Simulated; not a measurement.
**(CdS)2(CdSe)2 [0001] superlattice, started as wurtzite: phonons and vibrational spectra**

Aim: the vibrations of (CdS)2(CdSe)2 [0001] superlattice, started as wurtzite, their spectra, and whether the structure is stable.

Program: an electronic-structure code. Level of theory: DFT PBEsol, scalar-relativistic, plane waves, PAW. Results are calculated unless marked as measured.

Report form: the programs' logs are mostly left out.

The structure was built from a prototype and need not be the compound's stable phase.

## Step 1: Starting point

The structure is trigonal, space group P3m1 (No. 156). The conventional cell has a = 4.220 Å, b = 4.220 Å, c = 13.730 Å, α = 90.00°, β = 90.00°, γ = 120.00°. Nearest to Cd lie 1 S at 2.57 Å and 3 Se at 2.58 Å. Nearest to Cd lie 4 S at 2.57 to 2.58 Å. Cd has 1 Se at 2.57 Å and 3 S at 2.58 Å nearest. Nearest to Cd lie 4 Se at 2.57 to 2.58 Å. Nearest to S lie 4 Cd at 2.57 to 2.58 Å. Nearest to S lie 4 Cd at 2.57 to 2.58 Å. Farther neighbours and most contacts between anions are not listed.

## Step 2: Coarse relaxation

The start is far from rest, so a relaxation with loose tolerances brings it close first.

Input file input.yaml:

```yaml
crystal:
  lattice:
    - [4.22, 0.0, 0.0]
    - [-2.11, 3.65463, 0.0]
    - [0.0, 0.0, 13.73]
  atoms:
    - { symbol: Cd, position: [0.333333, 0.666667, 0.0] }
    - { symbol: Cd, position: [0.666667, 0.333333, 0.25] }
    - { symbol: Cd, position: [0.333333, 0.666667, 0.5] }
    - { symbol: Cd, position: [0.666667, 0.333333, 0.75] }
    - { symbol: S, position: [0.333333, 0.666667, 0.1875] }
    - { symbol: S, position: [0.666667, 0.333333, 0.4375] }
    - { symbol: Se, position: [0.333333, 0.666667, 0.6875] }
    - { symbol: Se, position: [0.666667, 0.333333, 0.9375] }
kpoints:
  mp_grid: { grid: [6, 6, 2] }
hamiltonian:
  xc: pbesol
scf:
  occupations: { method: gaussian, width: 0.1 }
output:
  forces: true
  stress: true
  eigenvalues: true
relax:
  adjacent_minimum: "off"
  f_tol: 0.05
  max_steps: 80
  cell: { stress_tol: 0.5 }
```

Command:

```bash
$ dft run input.yaml --threads 8 --pin off --max-ram 14336MiB --backend cpu --events-out ev --progress --plain --runs-dir out
```

The job ended after 11 s (8 threads of Intel Xeon Platinum 8259CL at 2.50GHz (Skylake/Cascade Lake), shared host; peak memory 1.1 GiB; 77 s of CPU time).

Relaxation path:

| step | energy less that of the first step (eV) | largest force component (eV/Å) | pressure (GPa) | volume (Å³) |
| --- | --- | --- | --- | --- |
| 1 | 0.0000 | 0.6065 | 0.02 | 211.75 |
| 2 | -0.0785 | 0.1531 | -0.22 | 211.81 |
| 3 | -0.0914 | 0.0160 | -0.06 | 211.24 |
| 4* | -0.0914 | 0.0161 | -0.06 | 211.24 |

Relaxation steps marked * repeat the geometry before them on a plane-wave basis chosen anew for their cell, so energy and pressure can jump there.

Forces are held to the 6 operations that the run works with; a distortion that breaks them can't arise in this run.

| conventional cell, symmetrised | before | after | change |
| --- | --- | --- | --- |
| a (Å) | 4.220 | 4.215 | -0.1 % |
| b (Å) | 4.220 | 4.215 | -0.1 % |
| c (Å) | 13.730 | 13.730 | -0.0 % |
| volume (Å³/atom) | 26.47 | 26.40 | -0.2 % |

The atoms that moved most (Å, as changes of fractional coordinates times the final cell):

| atom | dx | dy | dz | length |
| --- | --- | --- | --- | --- |
| Cd3 | 0.000 | 0.000 | -0.150 | 0.150 |
| Cd1 | 0.000 | 0.000 | 0.143 | 0.143 |
| S5 | 0.000 | 0.000 | 0.094 | 0.094 |
| Se7 | 0.000 | 0.000 | -0.086 | 0.086 |
| Se8 | 0.000 | 0.000 | 0.058 | 0.058 |
| S6 | 0.000 | 0.000 | -0.051 | 0.051 |
| Cd2 | 0.000 | 0.000 | -0.006 | 0.006 |

This step gave:

| Quantity | Value |
| --- | --- |
| pressure | -0.05902 GPa |
| volume per atom | 26.40 Å³ |
| gap on the k-mesh | 0.6341 eV |
| direct gap on mesh | 0.6341 eV |

In this step the volume went from 26.47 to 26.40 Å³/atom.

## Step 3: Bringing the structure to rest

Harmonic phonons are second derivatives at a point where the forces vanish, and they are wanted at zero stress, so atoms and cell are relaxed first.

Input file input.yaml:

```yaml
crystal:
  lattice:
    - [4.2148874592, 0.0, 0.0]
    - [-2.1074437296, 3.6501996138, 0.0]
    - [0.0, 0.0, 13.7299480477]
  atoms:
    - { symbol: Cd, position: [0.3333333333, 0.6666666667, 0.0104110842] }
    - { symbol: Cd, position: [0.6666666667, 0.3333333333, 0.2495786594] }
    - { symbol: Cd, position: [0.3333333333, 0.6666666667, 0.489058629] }
    - { symbol: Cd, position: [0.6666666667, 0.3333333333, 0.7498926337] }
    - { symbol: S, position: [0.3333333333, 0.6666666667, 0.1943327081] }
    - { symbol: S, position: [0.6666666667, 0.3333333333, 0.4337930956] }
    - { symbol: Se, position: [0.3333333333, 0.6666666667, 0.6812400814] }
    - { symbol: Se, position: [0.6666666667, 0.3333333333, 0.9416931086] }
kpoints:
  mp_grid: { grid: [6, 6, 2] }
hamiltonian:
  xc: pbesol
scf:
  occupations: { method: gaussian, width: 0.02 }
output:
  forces: true
  stress: true
  eigenvalues: true
  write_density: true
  write_potential: true
  elf: true
  volumetric_format: npy
relax:
  adjacent_minimum: "off"
  f_tol: 0.005
  max_steps: 80
  cell: { stress_tol: 0.05 }
```

Elapsed: 11 s, on 8 threads; peak memory 1.1 GiB.

Little changed from the start: no atom moved by 0.005 Å and no cell edge by 0.1 %.

Numbers from this step:

```
pressure           : 0.002182 GPa
gap on the k-mesh  : 0.6303 eV
volume per atom    : 26.37 Å³
direct gap on mesh : 0.6303 eV
```

Electrostatic potential energy in the ac plane at fractional y = 0.333, with atoms of Cd and S and Se within 0.2 Å of it. With pseudopotentials it is smooth inside the atoms' cores, unlike the true potential.

Ten even steps from '0' (-24 eV) to '9' (12 eV), each cell a mean:
```
98889863454358
99999853566448
99999985444579
99999998877899
99999985433578
99999852000147
99999862101258
99889987655689
99999999999999
99999999999999
99999999999999
98888999878899
98888884101378
99999871000058
99999985212479
99999998878899
99999985433578
99999852000147
99999862101258
99999987555689
99999999999999
99999999999999
99889999999999
88888998656789
```
Columns run along a (4.2 Å; values clipped at the 3rd and 97th percentile), rows up along c (13.7 Å). Atoms in or near the plane, at fractional coordinates: Cd at (0.67, 0.25), Cd at (0.67, 0.75), S at (0.67, 0.43), Se at (0.67, 0.94).

Valence density in the ac plane at fractional y = 0.333, with atoms of Cd and S and Se within 0.2 Å of it. It is the smooth field of the valence electrons, not physical close to the nuclei.

Ten steps, logarithmic in the rise over the least value, from '_' (0 e/Å³) to '@' (27 e/Å³), each cell a mean:
```
..______....::==**%%##==::..
__________..::++%%@@@@++--..
____________..::==++==--....
______________....::....____
____________..--==++++--..__
__________..::**%%@@%%**--..
............::++##%%##**--..
................::----::....
____________________________
____________________________
____________________________
______________............__
..__........::::--------::..
__________..::----..::--::..
____________..::------::....
______________....::::..____
____________..::==++++--..__
__________..::**%%@@%%**--..
............::++##%%##**--..
__........__....::----::..__
____________________________
____________________________
____________________________
__......____....::::::......
```
Columns run along a (4.2 Å), rows up along c (13.7 Å). Atoms in or near the plane, at fractional coordinates: Cd at (0.67, 0.25), Cd at (0.67, 0.75), S at (0.67, 0.43), Se at (0.67, 0.94).

ELF in the ac plane at fractional y = 0.333, with atoms of Cd and S and Se within 0.2 Å of it. It is the smooth field of the valence electrons, not physical close to the nuclei.

Ten even steps from '0' (0.02) to '9' (0.84), each cell a mean:
```
31112689756897
52114798524798
31002689989986
10000234455442
10000112344321
23332125798531
46765224677522
67876422233213
56665321111113
23332100000000
01111001222100
11111247888752
21112589868996
31113799403898
31002589989997
00000235555542
00000112343321
23432125798531
46765224677521
57776312233212
34554210011011
11111000000000
11111112343321
21211368888864
```
Columns run along a (4.2 Å), rows up along c (13.7 Å). Atoms in or near the plane, at fractional coordinates: Cd at (0.67, 0.25), Cd at (0.67, 0.75), S at (0.67, 0.43), Se at (0.67, 0.94).

In this step the volume went from 26.40 to 26.37 Å³/atom.

## Step 4: Tight relaxation

Phonons need a cell at rest on their own settings, so the relaxation is repeated with tight tolerances on forces and stress, using the mesh and the filling of the phonon run that follows.

Input file input.yaml:

```yaml
crystal:
  lattice:
    - [4.2116191384, 0.0, 0.0]
    - [-2.1058095692, 3.6473691649, 0.0]
    - [0.0, 0.0, 13.7356636005]
  atoms:
    - { symbol: Cd, position: [0.3333333333, 0.6666666667, 0.0104645338] }
    - { symbol: Cd, position: [0.6666666667, 0.3333333333, 0.2495902594] }
    - { symbol: Cd, position: [0.3333333333, 0.6666666667, 0.4891015044] }
    - { symbol: Cd, position: [0.6666666667, 0.3333333333, 0.7500053] }
    - { symbol: S, position: [0.3333333333, 0.6666666667, 0.1942019443] }
    - { symbol: S, position: [0.6666666667, 0.3333333333, 0.4338505024] }
    - { symbol: Se, position: [0.3333333333, 0.6666666667, 0.6812640418] }
    - { symbol: Se, position: [0.6666666667, 0.3333333333, 0.9415219139] }
kpoints:
  mp_grid: { grid: [6, 6, 2] }
hamiltonian:
  xc: pbesol
scf:
  occupations: { method: fixed }
output:
  forces: true
  stress: true
  eigenvalues: true
relax:
  adjacent_minimum: "off"
  f_tol: 0.001
  max_steps: 60
  cell: { stress_tol: 0.01 }
```

It took 6.5 s on 8 threads; peak memory 1 GiB.

Little changed from the start: no atom moved by 0.005 Å and no cell edge by 0.1 %.

The largest force component left is 0.74 meV/Å and the pressure is 0.002 GPa, within the tolerances set. The cell now holds 26.37 Å³/atom.

## Step 5: Linear response at the zone centre

The zone centre is the only wavevector solved here; it holds the modes that light can see, as far as symmetry allows. The response to a homogeneous field gives the Born charges and the dielectric tensor, and its change with displacement the Raman tensors.

input.yaml: that of step 4 with these lines changed.

```diff
@@ -21,9 +21,7 @@
 output:
-  forces: true
-  stress: true
   eigenvalues: true
-relax:
-  adjacent_minimum: "off"
-  f_tol: 0.001
-  max_steps: 60
-  cell: { stress_tol: 0.01 }
+phonons:
+  method: dfpt
+  dielectric: true
+  rigid_motions: translations
+  raman: true
```

The job ended after 33 min (8 threads; peak memory 5.1 GiB).

The run was cut off at the time limit after its SCF cycle had converged; no result of it is taken.

The program's message: “Warning: RAYON”

## Step 6: Linear response at the zone centre

The zone centre is the only wavevector solved here; it holds the modes that light can see, as far as symmetry allows. No field response is asked.

input.yaml: that of step 5 with these lines changed.

```diff
@@ -24,4 +24 @@
   method: dfpt
-  dielectric: true
-  rigid_motions: translations
-  raman: true
```

Elapsed: 2.1 min, on 8 threads; peak memory 2 GiB.

Numbers from this step:

```yaml
sum_rule_residual_before_enforcement: 1.58e-4 eV/Å²
point_group: 3m
highest_optical_mode_at_the_zone_centre_no_lo_to_term: 287.6 cm⁻¹
lowest_optical_zone_centre_mode: 28.54 cm⁻¹
```

Without the LO-TO term. Patterns of degenerate modes are one choice out of their space. Modes at Γ, with each element's share of the kinetic energy:

| mode | frequency (cm⁻¹) | symmetry | Cd % | S % | Se % |
| --- | --- | --- | --- | --- | --- |
| 1 | 0.0 | acoustic | 67 | 10 | 24 |
| 2 | 0.0 | acoustic | 67 | 10 | 24 |
| 3 | 0.0 | acoustic | 67 | 10 | 24 |
| 4 | 28.5 | E | 64 | 2 | 33 |
| 5 | 28.5 | E | 64 | 2 | 33 |
| 6 | 30.9 | E | 73 | 11 | 17 |
| 7 | 30.9 | E | 73 | 11 | 17 |
| 8 | 39.6 | E | 81 | 16 | 3 |
| 9 | 39.6 | E | 81 | 16 | 3 |
| 10 | 89.5 | A1 | 75 | 6 | 19 |
| 11 | 90.6 | A1 | 78 | 8 | 14 |
| 12 | 128.0 | A1 | 94 | 3 | 3 |
| 13 | 176.1 | E | 40 | 0 | 60 |
| 14 | 176.1 | E | 40 | 0 | 60 |
| 15 | 177.5 | E | 37 | 0 | 63 |
| 16 | 177.5 | E | 37 | 0 | 63 |
| 17 | 178.6 | A1 | 38 | 5 | 57 |
| 18 | 192.7 | A1 | 22 | 1 | 77 |
| 19 | 226.9 | E | 20 | 79 | 0 |
| 20 | 226.9 | E | 20 | 79 | 0 |
| 21 | 233.9 | E | 17 | 82 | 0 |
| 22 | 233.9 | E | 17 | 82 | 0 |
| 23 | 259.7 | A1 | 16 | 78 | 6 |
| 24 | 287.6 | A1 | 9 | 91 | 0 |

Displacements in mode 4 (28.5 cm⁻¹), the largest set to 1:
```
Cd1  0.10 -0.70  0.00
Cd2  0.07 -0.45  0.00
Cd3 -0.01  0.05  0.00
Cd4 -0.14  1.00  0.00
S5   0.06 -0.44  0.00
S6  -0.01  0.06  0.00
Se7 -0.13  0.93  0.00
Se8  0.09 -0.63  0.00
```

Displacements in mode 13 (176.1 cm⁻¹), the largest set to 1:
```
Cd1  0.23 -0.67  0.00
Cd2  0.01 -0.02  0.00
Cd3  0.01 -0.02  0.00
Cd4  0.15 -0.44  0.00
S5  -0.01  0.03  0.00
S6  -0.01  0.02  0.00
Se7 -0.22  0.63  0.00
Se8 -0.34  1.00  0.00
```

Before it was imposed, the acoustic sum rule was missed by 1.6e-4 eV/Å². Small misses are needed for a sound result but don't prove that mesh and cutoff are converged. The lowest optical mode is real, 28.5 cm⁻¹.

## Step 7: Another isotope, element Cd, natural mass 112.414 amu

An isotope changes the mass and not the force constants, so no new electronic calculation is needed; the shifts show which modes move this element.

The same force constants with the mass of Cd changed from 112.414 to 115.905 u (phonopy, no LO-TO term). Both lists are sorted by frequency; levels can cross, so a row need not hold one and the same mode. Modes under 3 cm⁻¹ are left out. Isotope shifts, by row:

| q | rank | natural mass (cm⁻¹) | changed mass (cm⁻¹) |
| --- | --- | --- | --- |
| 0 0 0 | 4 | 28.54 | 28.26 |
| 0 0 0 | 5 | 28.54 | 28.26 |
| 0 0 0 | 6 | 30.87 | 30.53 |
| 0 0 0 | 7 | 30.87 | 30.53 |
| 0 0 0 | 8 | 39.62 | 39.13 |
| 0 0 0 | 9 | 39.62 | 39.13 |
| 0 0 0 | 10 | 89.48 | 88.45 |
| 0 0 0 | 11 | 90.58 | 89.5 |
| 0 0 0 | 12 | 128 | 126.2 |
| 0 0 0 | 13 | 176.1 | 175 |
| 0 0 0 | 14 | 176.1 | 175 |
| 0 0 0 | 15 | 177.5 | 176.5 |
| 0 0 0 | 16 | 177.5 | 176.5 |
| 0 0 0 | 17 | 178.6 | 177.6 |
| 0 0 0 | 18 | 192.7 | 192 |
| 0 0 0 | 19 | 226.9 | 226.2 |
| 0 0 0 | 20 | 226.9 | 226.2 |
| 0 0 0 | 21 | 233.9 | 233.2 |
| 0 0 0 | 22 | 233.9 | 233.2 |
| 0 0 0 | 23 | 259.7 | 259.1 |
| 0 0 0 | 24 | 287.6 | 287.2 |

A mode of this element alone would shift by -1.52 %. The highest zone-centre frequency without the field goes from 287.6 to 287.2 cm⁻¹ (-0.1 %). The product of the frequency ratios over all optical modes at Γ is 0.859; the product rule, (m/m′)^(3k/2) (M′/M)^(3/2) with k = 4 such atoms and M the mass of the cell, gives 0.858.

## Step 8: Isotope substitution, element S, natural mass 32.06 amu

The same for S, from 32.06 to 33.97 u.

The same force constants with the mass of S changed from 32.060 to 33.968 u (phonopy, no LO-TO term). Both lists are sorted by frequency; levels can cross, so a row need not hold one and the same mode. Modes under 3 cm⁻¹ are left out. Isotope shifts, by row:

| q | rank | natural mass (cm⁻¹) | changed mass (cm⁻¹) |
| --- | --- | --- | --- |
| 0 0 0 | 4 | 28.54 | 28.52 |
| 0 0 0 | 5 | 28.54 | 28.52 |
| 0 0 0 | 6 | 30.87 | 30.77 |
| 0 0 0 | 7 | 30.87 | 30.77 |
| 0 0 0 | 8 | 39.62 | 39.43 |
| 0 0 0 | 9 | 39.62 | 39.43 |
| 0 0 0 | 10 | 89.48 | 89.32 |
| 0 0 0 | 11 | 90.58 | 90.37 |
| 0 0 0 | 12 | 128 | 127.9 |
| 0 0 0 | 13 | 176.1 | 176.1 |
| 0 0 0 | 14 | 176.1 | 176.1 |
| 0 0 0 | 15 | 177.5 | 177.5 |
| 0 0 0 | 16 | 177.5 | 177.5 |
| 0 0 0 | 17 | 178.6 | 178.3 |
| 0 0 0 | 18 | 192.7 | 192.6 |
| 0 0 0 | 19 | 226.9 | 221.7 |
| 0 0 0 | 20 | 226.9 | 221.7 |
| 0 0 0 | 21 | 233.9 | 228.4 |
| 0 0 0 | 22 | 233.9 | 228.4 |
| 0 0 0 | 23 | 259.7 | 254 |
| 0 0 0 | 24 | 287.6 | 280.1 |

A mode of this element alone would shift by -2.85 %. The highest zone-centre frequency without the field goes from 287.6 to 280.1 cm⁻¹ (-2.6 %). The product of the frequency ratios over all optical modes at Γ is 0.847; the product rule, (m/m′)^(3k/2) (M′/M)^(3/2) with k = 2 such atoms and M the mass of the cell, gives 0.848.

## Step 9: Isotope substitution, element Se, natural mass 78.971 amu

The same for Se, from 78.97 to 81.92 u.

A mode of this element alone would shift by -1.81 %. The highest zone-centre frequency without the field goes from 287.6 to 287.6 cm⁻¹ (+0.0 %). The product of the frequency ratios over all optical modes at Γ is 0.907; the product rule, (m/m′)^(3k/2) (M′/M)^(3/2) with k = 2 such atoms and M the mass of the cell, gives 0.908.

## Step 10: Results

```
space group after relaxation (within 0.01 Å)            : P3m1
volume per atom                                         : 26.4 Å³
gap on the k-mesh                                       : 0.630 eV
highest optical mode at the zone centre (no LO-TO term) : 288 cm⁻¹
lowest optical zone-centre mode                         : 28.5 cm⁻¹
imaginary modes at Γ (the only wavevector solved)       : none
```

In words: The structure is stable against zone-centre distortions, since no mode there is imaginary; other wavevectors were not solved, so zone-boundary instabilities are untested. Without the field, the optical modes at Γ span 29 to 288 cm⁻¹. No dispersion was computed. The highest mode in this list at Γ, 287.6 cm⁻¹, is mostly motion of S (91 % of the kinetic energy). The starting cell was built on a prototype and not taken from a measurement, so the phase need not exist. These are harmonic frequencies at zero temperature: anharmonic shifts, linewidths and thermal expansion are left out.

[Logs are printed without paths, hosts, clocks, repeated set-up lines and the standing remarks that a program may print on its own settings, such as how far it seeks lower states.]

[Hosts, paths, dates, database ids (printed as entryN), source tags and the programs' standing remarks are cut or masked in the printed files.]
